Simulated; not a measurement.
Records of electronic-structure calculations.

```
! title: Ta wire along [100], 24 atoms a period: bands along the axis
! method: DFT PBE, plane waves, PAW; relaxation of a wire's period; PAW set soft_1 (and 1 further level or step)
! program: unnamed code
! settings of one run: cutoff 420 eV, 1×1×25 k-mesh, Fermi-Dirac occupations, smearing width 0.05 eV, PAW set soft 1
! cost: 2 runs, 13 min in all on 4 threads of Arm Neoverse V1, shared host (the runs of this entry)
! notes: Values taken over the cell’s volume include its vacuum. Spin-orbit coupling is left out. Spin-orbit coupling is left out, which matters for the bands of heavy atoms.
! cell length, PBE: 3.180 Å
! ballistic conductance by band crossings, a lower bound, PBE: 18 G₀
CELL_PARAMETERS angstrom
16.76000 0.00000 0.00000
0.00000 16.76000 0.00000
0.00000 0.00000 3.17974
ATOMIC_POSITIONS crystal
Ta 0.20946 0.30134 0.00000
Ta 0.20697 0.50000 0.00000
Ta 0.20946 0.69866 0.00000
Ta 0.39971 0.30003 0.00000
Ta 0.39978 0.50000 0.00000
Ta 0.39971 0.69997 0.00000
Ta 0.60029 0.30003 0.00000
Ta 0.60022 0.50000 0.00000
Ta 0.60029 0.69997 0.00000
Ta 0.79054 0.30134 0.00000
Ta 0.79303 0.50000 0.00000
Ta 0.79054 0.69866 0.00000
Ta 0.30134 0.20946 0.50000
Ta 0.30003 0.39971 0.50000
Ta 0.30003 0.60029 0.50000
Ta 0.30134 0.79054 0.50000
Ta 0.50000 0.20697 0.50000
Ta 0.50000 0.39978 0.50000
Ta 0.50000 0.60022 0.50000
Ta 0.50000 0.79303 0.50000
Ta 0.69866 0.20946 0.50000
Ta 0.69997 0.39971 0.50000
Ta 0.69997 0.60029 0.50000
Ta 0.69866 0.79054 0.50000
```

[Logs are printed without paths, hosts, clocks, repeated set-up lines and the standing remarks that a program may print on its own settings, such as how far it seeks lower states.]

[Hosts, paths, dates, database ids (printed as entryN), source tags and the programs' standing remarks are cut or masked in the printed files.]
